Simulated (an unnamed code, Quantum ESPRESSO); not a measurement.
# Quantum ESPRESSO and the unnamed code on the carriers of KScS2 (invented, CuAu-ordered zincblende type), part 2 of 5

How far can the band-edge numbers of KScS2 (invented, CuAu-ordered zincblende type) be trusted? Compute them twice, with different programs.

Quantum ESPRESSO 7.5 and the unnamed code; DFT PBE, scalar-relativistic, plane waves, GBRV ultrasoft pseudopotentials (the session's first sound run).

So far. Step 2 (Ground state, Quantum ESPRESSO): At this level the gap is 2.63 eV on the k-mesh of the self-consistent run, which can miss the band edges.

## (3) Bands over the whole zone, Quantum ESPRESSO

Transport needs the bands over the whole zone. They are solved at fixed density on 14×14×8 points, with empty bands.

File nscf.in:

```
 &control
  verbosity = 'high'
    calculation='nscf',
    prefix='x',
    outdir='./tmp',
    pseudo_dir='./pseudo',
 /
 &system
  nbnd = 26
    ibrav=0,
    nat=4,
    ntyp=3,
    ecutwfc=40.0,
    ecutrho=240.0,
    occupations='fixed',
 /
 &electrons
  diago_full_acc = .true.
  diago_thr_init = 1.0d-9
    conv_thr=1.0d-12,
    mixing_beta=0.7,
    electron_maxstep=100,
 /
ATOMIC_SPECIES
 K      39.0983  K.upf
 Sc     44.9559  Sc.upf
 S      32.0600  S.upf
CELL_PARAMETERS angstrom
     4.133675339    0.000000000    0.000000000
     0.000000000    4.133675339    0.000000000
     0.000000000    0.000000000    7.229080863
ATOMIC_POSITIONS crystal
 K      0.000000000   0.000000000   0.000000000
 Sc     0.500000000   0.500000000   0.500000000
 S      0.000000000   0.500000000   0.313991545
 S      0.500000000   0.000000000   0.686008455
K_POINTS automatic
 14 14 8 0 0 0
```

The run is started by

```bash
> OMP_NUM_THREADS=1 mpirun -n 4 pw.x -nk 4 -in nscf.in > nscf.out
```

The program printed:

```text
[banner, memory and clock lines left out]
Program PWSCF v.7.5

     Atomic positions and unit cell read from directory:
     ./tmp/x.save/

     Message from routine setup:
     using ibrav=0 with symmetry is DISCOURAGED, use correct ibrav instead

     G-vector sticks info

     bravais-lattice index     =            0
     lattice parameter (alat)  =       7.8115  a.u.
     unit-cell volume          =     833.5898 (a.u.)^3
     number of atoms/cell      =            4
     number of atomic types    =            3
     number of electrons       =        32.00
     number of Kohn-Sham states=           26
     kinetic-energy cutoff     =      40.0000  Ry
     charge density cutoff     =     240.0000  Ry
     Exchange-correlation=  SLA  PW   PBX  PBC
                           (   1   4   3   4   0   0   0)

     celldm(1)=   7.811514  celldm(2)=   0.000000  celldm(3)=   0.000000
     celldm(4)=   0.000000  celldm(5)=   0.000000  celldm(6)=   0.000000

     crystal axes: (cart. coord. in units of alat)
               a(1) = (   1.000000   0.000000   0.000000 )
               a(2) = (   0.000000   1.000000   0.000000 )
               a(3) = (   0.000000   0.000000   1.748826 )

     reciprocal axes: (cart. coord. in units 2 pi/alat)
               b(1) = (  1.000000  0.000000  0.000000 )
               b(2) = (  0.000000  1.000000  0.000000 )
               b(3) = (  0.000000  0.000000  0.571812 )

     PseudoPot. # 1 for K  read from file:
     ./pseudo/K.upf
     Pseudo is Ultrasoft + core correction, Zval =  9.0
     Using radial grid of  841 points,  6 beta functions with:
                l(1) =   0
                l(2) =   0
                l(3) =   1
                l(4) =   1
                l(5) =   2
                l(6) =   2
     Q(r) pseudized with  6 coefficients,  rinner =    1.500   1.500   1.500
                                                       1.500   1.500

     PseudoPot. # 2 for Sc read from file:
     ./pseudo/Sc.upf
     Pseudo is Ultrasoft + core correction, Zval = 11.0
     Using radial grid of  849 points,  6 beta functions with:
                l(1) =   0
                l(2) =   0
                l(3) =   1
                l(4) =   1
                l(5) =   2
                l(6) =   2
     Q(r) pseudized with  6 coefficients,  rinner =    1.200   1.200   1.200
                                                       1.200   1.200

     PseudoPot. # 3 for S  read from file:
     ./pseudo/S.upf
     Pseudo is Ultrasoft + core correction, Zval =  6.0
     Using radial grid of  907 points,  6 beta functions with:
                l(1) =   0
                l(2) =   0
                l(3) =   1
                l(4) =   1
                l(5) =   2
                l(6) =   2
     Q(r) pseudized with  8 coefficients,  rinner =    1.300   1.300   1.300
                                                       1.300   1.300

     atomic species   valence    mass     pseudopotential
     K                 9.00    39.09830     K ( 1.00)
     Sc               11.00    44.95590     Sc( 1.00)
     S                 6.00    32.06000     S ( 1.00)

      8 Sym. Ops. (no inversion) found

   Cartesian axes

     site n.     atom                  positions (alat units)
         1        K      tau(   1) = (   0.0000000   0.0000000   0.0000000  )
         2        Sc     tau(   2) = (   0.5000000   0.5000000   0.8744132  )
         3        S      tau(   3) = (   0.0000000   0.5000000   0.5491167  )
         4        S      tau(   4) = (   0.5000000   0.0000000   1.1997097  )

   Crystallographic axes

     site n.     atom                  positions (cryst. coord.)
         1        K      tau(   1) = (  0.0000000  0.0000000  0.0000000  )
         2        Sc     tau(   2) = (  0.5000000  0.5000000  0.5000000  )
         3        S      tau(   3) = (  0.0000000  0.5000000  0.3139915  )
         4        S      tau(   4) = (  0.5000000  0.0000000  0.6860085  )

     number of k points=   180
                       cart. coord. in units 2pi/alat
        k(    1) = (   0.0000000   0.0000000   0.0000000), wk =   0.0012755
        k(    2) = (   0.0000000   0.0000000   0.0714765), wk =   0.0025510
        k(    3) = (   0.0000000   0.0000000   0.1429530), wk =   0.0025510
        k(    4) = (   0.0000000   0.0000000   0.2144295), wk =   0.0025510
        k(    5) = (   0.0000000   0.0000000  -0.2859060), wk =   0.0012755
        k(    6) = (   0.0000000   0.0714286   0.0000000), wk =   0.0051020
        [...]

                       cryst. coord.
        k(    1) = (   0.0000000   0.0000000   0.0000000), wk =   0.0012755
        k(    2) = (   0.0000000   0.0000000   0.1250000), wk =   0.0025510
        k(    3) = (   0.0000000   0.0000000   0.2500000), wk =   0.0025510
        k(    4) = (   0.0000000   0.0000000   0.3750000), wk =   0.0025510
        k(    5) = (   0.0000000   0.0000000  -0.5000000), wk =   0.0012755
        k(    6) = (   0.0000000   0.0714286   0.0000000), wk =   0.0051020
        [...]

     Dense  grid:    52347 G-vectors     FFT dimensions: (  40,  40,  72)

     Smooth grid:    28527 G-vectors     FFT dimensions: (  32,  32,  60)

     Check: negative core charge=   -0.000002

     The potential is recalculated from file :
     ./tmp/x.save/charge-density

     Starting wfcs are   29 randomized atomic wfcs

     Band Structure Calculation
     Davidson diagonalization with overlap

     Computing kpt #:     1  of    45 on this pool

     Computing kpt #:     2  of    45 on this pool
     c_bands:  1 eigenvalues not converged

     Computing kpt #:     3  of    45 on this pool
     c_bands:  1 eigenvalues not converged

     Computing kpt #:     4  of    45 on this pool

     Computing kpt #:     5  of    45 on this pool

     Computing kpt #:     6  of    45 on this pool
     c_bands:  1 eigenvalues not converged

     Computing kpt #:     7  of    45 on this pool
     c_bands:  1 eigenvalues not converged

     Computing kpt #:     8  of    45 on this pool

     Computing kpt #:     9  of    45 on this pool

     Computing kpt #:    10  of    45 on this pool

     Computing kpt #:    11  of    45 on this pool

     Computing kpt #:    12  of    45 on this pool
     c_bands:  1 eigenvalues not converged

     Computing kpt #:    13  of    45 on this pool

     Computing kpt #:    14  of    45 on this pool

     Computing kpt #:    15  of    45 on this pool

     Computing kpt #:    16  of    45 on this pool

[...]
c_bands:  1 eigenvalues not converged

[...]
Computing kpt #:    38  of    45 on this pool

     Computing kpt #:    39  of    45 on this pool

     Computing kpt #:    40  of    45 on this pool

     Computing kpt #:    41  of    45 on this pool

     Computing kpt #:    42  of    45 on this pool

     Computing kpt #:    43  of    45 on this pool
     c_bands:  1 eigenvalues not converged

     Computing kpt #:    44  of    45 on this pool

     Computing kpt #:    45  of    45 on this pool

     ethr =  1.00E-09,  avg # of iterations = 70.6

     End of band structure calculation

          k = 0.0000 0.0000 0.0000 (  3579 PWs)   bands (ev):

   -45.6232 -26.0678 -24.3217 -24.2069 -24.2069  -9.6379  -9.5695  -9.5695
    -7.9347  -7.3150   0.8916   1.5410   1.5410   1.6503   2.8471   2.8471
     6.0820   6.2309   6.2364   6.7532   7.9773   7.9773   8.9111   9.0164
    11.2896  11.8182

          k = 0.0000 0.0000 0.0715 (  3571 PWs)   bands (ev):

   -45.6232 -26.0678 -24.3217 -24.2069 -24.2069  -9.6415  -9.5694  -9.5694
    -7.9121  -7.3348   0.9142   1.5420   1.5420   1.6132   2.8444   2.8444
     6.0522   6.2311   6.2787   6.8562   7.9896   7.9896   8.6606   9.2861
    11.0519  11.7522

          k = 0.0000 0.0000 0.1430 (  3532 PWs)   bands (ev):

   -45.6232 -26.0678 -24.3216 -24.2068 -24.2068  -9.6499  -9.5690  -9.5690
    -7.8502  -7.3899   0.9800   1.5133   1.5447   1.5447   2.8378   2.8378
     6.0022   6.2317   6.3796   7.1106   8.0199   8.0199   8.4087   9.5853
    10.5538  11.5005

          k = 0.0000 0.0000 0.2144 (  3540 PWs)   bands (ev):

   -45.6232 -26.0678 -24.3216 -24.2068 -24.2068  -9.6588  -9.5691  -9.5691
    -7.7681  -7.4655   1.0826   1.3776   1.5473   1.5473   2.8312   2.8312
     5.9699   6.2322   6.4767   7.4211   8.0510   8.0510   8.2050   9.8160
    10.1017  11.2570

     [... levels at further points cut ...]
          k =-0.5000-0.5000-0.2859 (  3536 PWs)   bands (ev):

   -45.6211 -26.0521 -24.3125 -24.2354 -24.2354  -9.7341  -9.7341  -9.4872
    -7.3353  -7.3353   0.7157   1.2394   1.4046   2.2080   2.2080   2.3936
     5.4805   5.4805   6.2693   6.2920   7.0770   8.9665   9.2748   9.2748
    11.5858  11.5858

     highest occupied, lowest unoccupied level (ev):     2.8471    5.4805

     XML data file, pseudopotentials, collected wavefunctions
```

Numbers from this step:

| Item | Value |
| --- | --- |
| gap on the band mesh | 2.633 eV |

(Part 2 of 5 ends here.)

[Launcher and loader lines and one remark on files are left out of these logs.]

[Logs are printed without paths, hosts, clocks, repeated set-up lines and the standing remarks that a program may print on its own settings, such as how far it seeks lower states.]

[Hosts, paths, dates, database ids (printed as entryN), source tags and the programs' standing remarks are cut or masked in the printed files.]
